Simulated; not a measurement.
# What ZrGeTe3 (built on the sites of a database entry of ZrPbO3) distorts into

Which phase does ZrGeTe3 (built on the sites of a database entry of ZrPbO3) fall into along its unstable mode, and how much energy does it gain?

Method: DFT PBEsol, scalar-relativistic, plane waves, PAW.

Most raw output is cut from this account.

The structure was built from a prototype and need not be the compound's stable phase.

**1. The starting structure**

It takes space group Pm-3m (No. 221, cubic). Conventional cell: a = 5.495 Å, b = 5.495 Å, c = 5.495 Å, α = 90.00°, β = 90.00°, γ = 90.00°. Nearest to Zr lie 6 Te at 2.75 Å. Nearest to Ge lie 12 Te at 3.89 Å. Te has 2 Zr at 2.75 Å nearest. Farther neighbours and most contacts between anions are not listed.

Coordinates:

```cif
data_structure
_symmetry_space_group_name_H-M 'P 1'
_symmetry_Int_Tables_number 1
_cell_length_a 5.4945
_cell_length_b 5.4945
_cell_length_c 5.4945
_cell_angle_alpha 90.000
_cell_angle_beta 90.000
_cell_angle_gamma 90.000
_cell_volume 165.88
loop_
_atom_site_label
_atom_site_type_symbol
_atom_site_fract_x
_atom_site_fract_y
_atom_site_fract_z
_atom_site_occupancy
Zr1 Zr 0.00000 0.00000 0.00000 1
Ge2 Ge 0.50000 0.50000 0.50000 1
Te3 Te 0.50000 0.00000 0.00000 1
Te4 Te 0.00000 0.00000 0.50000 1
Te5 Te 0.00000 0.50000 0.00000 1
```

**2. Phonons on a q mesh**

The cell comes from relaxations at this level that are not shown. Stability and thermal properties need the whole zone. Linear response on a 2×2×2 q mesh gives force constants as far as a supercell of that size would.

input.yaml

```yaml
crystal:
  lattice:
    - [5.4945053089, 0.0, 0.0]
    - [0.0, 5.4945053089, 0.0]
    - [0.0, 0.0, 5.4945053089]
  atoms:
    - { symbol: Zr, position: [0.0, 0.0, 0.0] }
    - { symbol: Ge, position: [0.5, 0.5, 0.5] }
    - { symbol: Te, position: [0.5, 0.0, 0.0] }
    - { symbol: Te, position: [0.0, 0.0, 0.5] }
    - { symbol: Te, position: [0.0, 0.5, 0.0] }
kpoints:
  mp_grid: { grid: [6, 6, 6] }
hamiltonian:
  xc: pbesol
scf:
  occupations: { method: methfessel_paxton, width: 0.15 }
output:
  eigenvalues: true
phonons:
  method: dfpt
  qmesh: [2, 2, 2]
  temperatures: { t_max: 1000, t_step: 50 }
  qpath:
    path:
      - [[0.0, 0.0, 0.0], [0.0, 0.5, 0.0], [0.5, 0.5, 0.0], [0.0, 0.0, 0.0], [0.5, 0.5, 0.5], [0.0, 0.5, 0.0]]
      - [[0.5, 0.5, 0.5], [0.5, 0.5, 0.0]]
    npoints: 10
```

Started as:

```bash
> dft run input.yaml --threads 8 --pin off --max-ram 14336MiB --backend cpu --events-out ev --progress --plain --runs-dir out
```

Wall time 2.6 min (8 threads of Arm Neoverse V2, shared host); peak memory 1.8 GiB; 19 min of CPU time.

Numbers from this step:

* volume per atom: 33.18 Å³
* gap on the k-mesh: 0 eV
* sum-rule residual before enforcement: 1.02e-4 eV/Å²
* lowest frequency on the path: -122.4 cm⁻¹
* point group: m-3m
* highest frequency on the path or at a solved wavevector: 222.1 cm⁻¹
* highest optical mode at the zone centre (no LO-TO term): 215.6 cm⁻¹
* lowest optical zone-centre mode: -118.0 cm⁻¹
* lowest mode on the q mesh (acoustic modes at Γ apart): -122.4 cm⁻¹

Frequencies (cm⁻¹) solved at each irreducible wavevector; negative means imaginary. Frequencies by wavevector, by row:

```tsv
q in reciprocal lattice units	star	mode 1	mode 2	mode 3	mode 4	mode 13	mode 14	mode 15
0 0 0	1	-118	-118	-118	-79.7	215.6	215.6	215.6
0 0 -0.5	3	-113.5	-113.5	-89.4	-80.9	184.7	219.1	219.1
0 -0.5 -0.5	3	-122.4	-122.4	-102.9	-92.4	164.8	194	222.1
-0.5 -0.5 -0.5	1	-110.2	-110.2	-110.2	-91.9	156	156	204.1
```

Interpolated from a 2×2×2 q mesh. Phonon branches along the path, in cm⁻¹:

```tsv
point	branch 1	branch 2	branch 3	branch 4	branch 12	branch 13	branch 14	branch 15
Γ	-118	-118	-118	-80	0	216	216	216
halfway	-116	-116	-105	-80	102	210	217	217
X	-114	-114	-89	-81	174	185	219	219
halfway	-118	-111	-104	-92	169	180	212	221
M	-122	-122	-103	-92	165	165	194	222
halfway	-118	-111	-107	-87	103	205	214	219
Γ	-118	-118	-118	-80	0	216	216	216
halfway	-114	-114	-104	-87	104	205	205	218
R	-110	-110	-110	-92	156	156	156	204
halfway	-112	-111	-111	-91	165	176	205	217
X	-114	-114	-89	-81	174	185	219	219
jump to R	-110	-110	-110	-92	156	156	156	204
halfway	-116	-116	-102	-98	160	160	187	214
M	-122	-122	-103	-92	165	165	194	222
```

Symmetry leaves 4 wavevectors to solve. The lowest mode among them, the acoustic zeros apart, lies at q = (0, -0.5, -0.5) and is imaginary, 122.4i cm⁻¹, so the energy falls along it.

**3. The mode frozen in, largest atomic shift 0 Å**

The mode followed lies at Γ with frequency 118.0i cm⁻¹ and is 3-fold degenerate, one of the unstable modes though not the softest. At small amplitude the distorted cell has space group no. 160 by a symmetry search on the positions. The undistorted cell that holds it gives the zero of energy on the same k mesh.

input.yaml, the sections that differ from step 2:

```yaml
output:
  forces: true
  stress: true
  eigenvalues: true
# crystal, kpoints, hamiltonian, scf: as in step 2
# phonons: removed
```

It took 1.6 s on 8 threads; peak memory 0.7 GiB; 10 s of CPU time.

This step gave:

* pressure: 0.009740 GPa
* energy from the undistorted cell: 0 meV/atom

The run ends at a pressure of 0.01 GPa.

**4. The mode frozen in, largest atomic shift 0.6 Å**

The atoms are moved along the unstable eigenvector, the largest shift by 0.6 Å, with the cell fixed.

input.yaml, the sections that differ from step 3:

```yaml
crystal:
  lattice:
    - [5.4945053089, 0.0, 0.0]
    - [0.0, 5.4945053089, 0.0]
    - [0.0, 0.0, 5.4945053089]
  atoms:
    - { symbol: Zr, position: [-0.0055128541, 0.0055128541, 0.0055128541] }
    - { symbol: Ge, position: [0.4369533485, 0.5630466515, 0.5630466515] }
    - { symbol: Te, position: [0.5018683297, -0.018979518, -0.018979518] }
    - { symbol: Te, position: [0.018979518, -0.018979518, 0.4981316703] }
    - { symbol: Te, position: [0.018979518, 0.4981316703, -0.018979518] }
# kpoints, hamiltonian, scf, output: as in step 3
```

Elapsed: 3.1 s, on 8 threads; peak memory 0.67 GiB; 22 s of CPU time.

Numbers from this step:

| Item | Value |
| --- | --- |
| pressure | 0.5941 GPa |
| energy from the undistorted cell | -168.6 meV/atom |

The energy, extrapolated to zero smearing, is -168.57 meV/atom against the undistorted cell.

The run ends at a pressure of 0.59 GPa, with forces up to 1.9 eV/Å.

**5. Energy along the mode, all amplitudes (two of the runs are shown above)**

An imaginary frequency means negative curvature, so the energy should fall and then rise again as anharmonic terms take over.

Numbers from this step:

- depth at the lowest point sampled: 168.6 meV/atom
- largest atomic shift at that point: 0.6 Å

The energy from the parent by largest atomic shift:

```tsv
largest atomic shift (Å)	energy from the parent (meV/atom)
0.000	0
0.040	-0.795
0.080	-3.19
0.140	-9.80
0.220	-24.3
0.320	-51.4
0.450	-99.7
0.600	-169
```

Displacement at unit largest shift by atom:

```tsv
atom	x (Å)	y (Å)	z (Å)	size
Zr1	-0.050	0.050	0.050	0.087
Ge2	-0.577	0.577	0.577	0.999
Te3	0.017	-0.174	-0.174	0.247
Te4	0.174	-0.174	-0.017	0.247
Te5	0.174	-0.017	-0.174	0.247
```

The lowest of the steps tried is the last one, at 0.6 Å, 169 meV/atom below the parent; the bottom of the well need not coincide with a step.

**6. Relaxing from the distorted cell**

Starting from the lowest point found, all atoms and the cell are let go, so that strain and other modes of the same symmetry can join in.

Changes to input.yaml since step 4:

```diff
@@ -21 +21,10 @@
   eigenvalues: true
+  write_density: true
+  write_potential: true
+  elf: true
+  volumetric_format: npy
+relax:
+  adjacent_minimum: "off"
+  f_tol: 0.002
+  max_steps: 120
+  cell: { stress_tol: 0.03 }
```

Run time: 44 s. Hardware: 8 threads; peak memory 0.75 GiB.

Relaxation path:

```tsv
step	energy less that of the first step (eV)	largest force component (eV/Å)	pressure (GPa)	volume (Å³)
1	0.0000	1.0911	0.59	165.88
2	-0.5728	1.1561	0.44	168.61
3	-1.0549	0.8455	0.35	172.33
4	-1.2936	0.2019	1.33	174.36
5	-1.3909	0.3816	-0.61	183.88
6	-1.4599	0.2517	-0.28	183.39
7	-1.4524	0.3785	0.23	180.77
8	-1.4943	0.0500	-0.11	182.00
9	-1.4953	0.0032	0.00	181.48
10	-1.4953	0.0014	0.00	181.45
11*	-1.4980	0.0015	0.01	181.45
```

Relaxation steps marked * repeat the geometry before them on a plane-wave basis chosen anew for their cell, so energy and pressure can jump there. Relaxation step 7 was tried and not accepted.

The run keeps the 6 symmetry operations that it works with, so distortions that break them were not tested.

```tsv
conventional cell, symmetrised	before	after	change
a (Å)	7.770	7.810	+0.5 %
b (Å)	7.770	7.810	+0.5 %
c (Å)	9.517	10.306	+8.3 %
volume (Å³/atom)	33.18	36.29	+9.4 %
```

The atoms that moved most (Å, as changes of fractional coordinates times the final cell):

```tsv
atom	dx	dy	dz	length
Ge2	-0.534	0.534	0.534	0.924
Zr1	0.226	-0.226	-0.226	0.392
Te3	0.165	-0.071	-0.071	0.193
Te4	0.071	-0.071	-0.165	0.193
Te5	0.071	-0.165	-0.071	0.193
```

Numbers from this step:

```
pressure        : 0.01137 GPa
volume per atom : 36.29 Å³
```

ELF in the ac plane at fractional y = 0.968, with atoms of Zr and Te within 0.2 Å of it. It is the smooth field of the valence electrons, not physical close to the nuclei.

Ten even steps from '_' (0.01) to '@' (0.78), each cell a mean:
```
::++@@++==##++..____--####--%%@@
%%@@%%----##**--..::++%%**::**@@
%%##--..--****++++++##%%++..::**
----::::::==**########**--::::::
******==--::--++****++::::==**##
##**##**==::..::::::....--##@@%%
----++****--..________..**%%##++
____--**##==..________--##%%**::
____--**##==..________--##%%++..
..::++####--__________::**%%**--
****##%%**::____....__..==####**
%%%%%%**--..::++**++--..::++##%%
====--::::==##%%%%%%##++----====
++++::..--##%%########%%++::..--
@@@@##----%%##++----**%%##::--%%
++##@@++==%%**::____--####--##@@
```
Columns run along a (5.7 Å), rows up along c (5.7 Å). Atoms in or near the plane, at fractional coordinates: Zr at (0.03, 0.97), Te at (0.53, 0.97), Te at (0.03, 0.47).

Valence density in the ac plane at fractional y = 0.968, with atoms of Zr and Te within 0.2 Å of it. It is the smooth field of the valence electrons, not physical close to the nuclei.

Ten steps, logarithmic in the rise over the least value, from '_' (0 e/Å³) to '@' (15 e/Å³), each cell a mean:
```
**##**==::--++%%@@@@**--::::++##
##**++--::::==##%%##++--::::==**
++==--....::--==++==--::....::==
::::::......::::::::::........::
::::::..............______....::
------::..________________..::--
##**==::....____________..::--++
@@@@**--::..____________..::==##
@@@@##--::______________..::++%%
%%##++--..______________..::==**
++==--::..________________..--==
--::::..__________________..::::
::::....__....................::
----::......::------::::......::
****==::..::--++##**==--::..--++
####**--::--==##@@@@**--::::==**
```
Columns run along a (5.7 Å), rows up along c (5.7 Å). Atoms in or near the plane, at fractional coordinates: Zr at (0.03, 0.97), Te at (0.53, 0.97), Te at (0.03, 0.47).

Electrostatic potential energy in the ac plane at fractional y = 0.968, with atoms of Zr and Te within 0.2 Å of it. With pseudopotentials it is smooth inside the atoms' cores, unlike the true potential.

Ten even steps from '0' (-52 eV) to '9' (49 eV), each cell a mean:
```
0003544899545420
0024554576445530
2345554444455543
4455555555555555
5555565555666555
4445566666666554
5544566666666544
9954566666665547
9954566666665548
8644566666665545
4345566666666543
4555666666666555
5555565555556555
4445555444455554
0134554455445542
0014554799545530
```
Columns run along a (5.7 Å; values clipped at the 3rd and 97th percentile), rows up along c (5.7 Å). Atoms in or near the plane, at fractional coordinates: Zr at (0.03, 0.97), Te at (0.53, 0.97), Te at (0.03, 0.47).

The distorted start has space group R3m; the relaxation ends in R3m.

**7. The new phase in its own primitive cell**

The relaxed structure is symmetrised, reduced to its primitive cell and relaxed tightly, as its phonons need.

input.yaml

```yaml
crystal:
  lattice:
    - [3.9048628524, 2.254473619, 3.435252838]
    - [-3.9048628524, 2.254473619, 3.435252838]
    - [0.0, -4.5089472379, 3.435252838]
  atoms:
    - { symbol: Zr, position: [0.0324877575, 0.0324877575, 0.0324877575] }
    - { symbol: Ge, position: [0.3472891674, 0.3472891674, 0.3472891674] }
    - { symbol: Te, position: [0.0305399977, 0.0305399977, 0.5304109398] }
    - { symbol: Te, position: [0.0305399977, 0.5304109398, 0.0305399977] }
    - { symbol: Te, position: [0.5304109398, 0.0305399977, 0.0305399977] }
kpoints:
  mp_grid: { grid: [6, 6, 6] }
hamiltonian:
  xc: pbesol
scf:
  occupations: { method: methfessel_paxton, width: 0.15 }
output:
  forces: true
  stress: true
  eigenvalues: true
relax:
  adjacent_minimum: "off"
  f_tol: 0.001
  max_steps: 60
  cell: { stress_tol: 0.01 }
```

Run time: 15 s. Hardware: 8 threads; peak memory 0.77 GiB; 1.8 min of CPU time.

Little changed from the start: no atom moved by 0.005 Å and no cell edge by 0.1 %.

This step gave:

- pressure: -0.002292 GPa
- volume per atom: 36.31 Å³

The largest force component left is 0.43 meV/Å and the pressure is -0.002 GPa, within the tolerances set. The cell now holds 36.31 Å³/atom.

**8. Modes of the new phase**

A relaxed structure may still be a saddle point, so its zone-centre modes are computed. No field response is asked, since the mesh shows no gap.

input.yaml

```yaml
crystal:
  lattice:
    - [3.9043562706, 2.2541811439, 3.4376580324]
    - [-3.9043562706, 2.2541811439, 3.4376580324]
    - [0.0, -4.5083622877, 3.4376580325]
  atoms:
    - { symbol: Zr, position: [0.0325278012, 0.0325278012, 0.0325278012] }
    - { symbol: Ge, position: [0.3471859426, 0.3471859426, 0.3471859426] }
    - { symbol: Te, position: [0.0305578025, 0.0305578025, 0.5304385114] }
    - { symbol: Te, position: [0.0305578025, 0.5304385114, 0.0305578025] }
    - { symbol: Te, position: [0.5304385114, 0.0305578025, 0.0305578025] }
kpoints:
  mp_grid: { grid: [6, 6, 6] }
hamiltonian:
  xc: pbesol
scf:
  occupations: { method: methfessel_paxton, width: 0.15 }
output:
  eigenvalues: true
phonons:
  method: dfpt
```

Run time: 64 s. Hardware: 8 threads; peak memory 2.2 GiB; 8 min of CPU time.

This step gave:

```yaml
sum_rule_residual_before_enforcement: 9.19e-5 eV/Å²
point_group: 3m
highest_optical_mode_at_the_zone_centre_no_lo_to_term: 205.4 cm⁻¹
lowest_optical_zone_centre_mode: 26.38 cm⁻¹
```

Patterns of degenerate modes are one choice out of their space. Modes at Γ, with each element's share of the kinetic energy:

```tsv
mode	frequency (cm⁻¹)	symmetry	Zr %	Ge %	Te %
1	0.0	acoustic	17	13	70
2	0.0	acoustic	17	13	70
3	0.0	acoustic	17	13	70
4	26.4	A2	0	0	100
5	33.1	E	0	19	80
6	33.1	E	0	19	80
7	62.3	E	41	4	55
8	62.3	E	41	4	55
9	90.6	A1	31	13	57
10	154.0	E	10	53	38
11	154.0	E	10	53	38
12	168.4	A1	6	68	25
13	175.1	E	33	11	57
14	175.1	E	33	11	57
15	205.4	A1	46	5	48
```

Displacements in mode 4 (26.4 cm⁻¹), the largest set to 1:
```
Zr1  0.00  0.00  0.00
Ge2  0.00  0.00  0.00
Te3  1.00  0.00  0.00
Te4 -0.50 -0.87  0.00
Te5 -0.50  0.87  0.00
```

Displacements in mode 15 (205.4 cm⁻¹), the largest set to 1:
```
Zr1  0.00  0.00  1.00
Ge2  0.00  0.00 -0.38
Te3  0.00  0.47 -0.17
Te4  0.41 -0.23 -0.17
Te5 -0.41 -0.23 -0.17
```

Before it was imposed, the acoustic sum rule was missed by 9.2e-5 eV/Å². Small misses are needed for a sound result but don't prove that mesh and cutoff are converged. The lowest optical mode is real, 26.4 cm⁻¹.

**9. Results**

```
unstable mode of the parent                                                      : q = (0, 0, 0), 118i cm⁻¹
depth at the lowest point sampled                                                : 169 meV/atom
largest atomic shift at that point                                               : 0.6 Å
space group reached (within 0.01 Å)                                              : R3m
energy gained over the parent (first relaxation, on the mesh of the frozen mode) : 468 meV/atom
volume per atom, phase reached                                                   : 36.3 Å³
lowest optical zone-centre mode, phase reached                                   : 26.4 cm⁻¹
highest optical mode at the zone centre (no LO-TO term), phase reached           : 205 cm⁻¹
```

**Reading.** Along this mode the structure falls into R3m, 468 meV/atom below the parent. At the parent's cell the well is 168.6 meV/atom deep on the steps tried, with its lowest point at a shift of 0.6 Å. That is the last step tried, so the steps alone don't bracket the bottom of the well. Relaxing atoms and cell changes the gain by +299.68 meV/atom against the lowest step (energies at zero smearing). Most of the total comes from this relaxation. The new phase has no imaginary mode at the zone centre of its cell; other wavevectors were not checked. Of the 6 patterns followed to their end from this parent, this one reaches the lowest energy. Each path keeps the symmetry of its pattern, so a lower phase may lie along a pattern not tried. With no gap, or one that is small against the smearing, the frequencies hang on the k mesh and the smearing, most of all near Kohn anomalies. Spin-orbit coupling is left out, which can matter for the heavy elements here. A phonon run warned that its eigensolver left some bands unconverged in a pass. The starting cell was built on a prototype and not taken from a measurement, so the phase need not exist.

[Logs are printed without paths, hosts, clocks, repeated set-up lines and the standing remarks that a program may print on its own settings, such as how far it seeks lower states.]

[Hosts, paths, dates, database ids (printed as entryN), source tags and the programs' standing remarks are cut or masked in the printed files.]
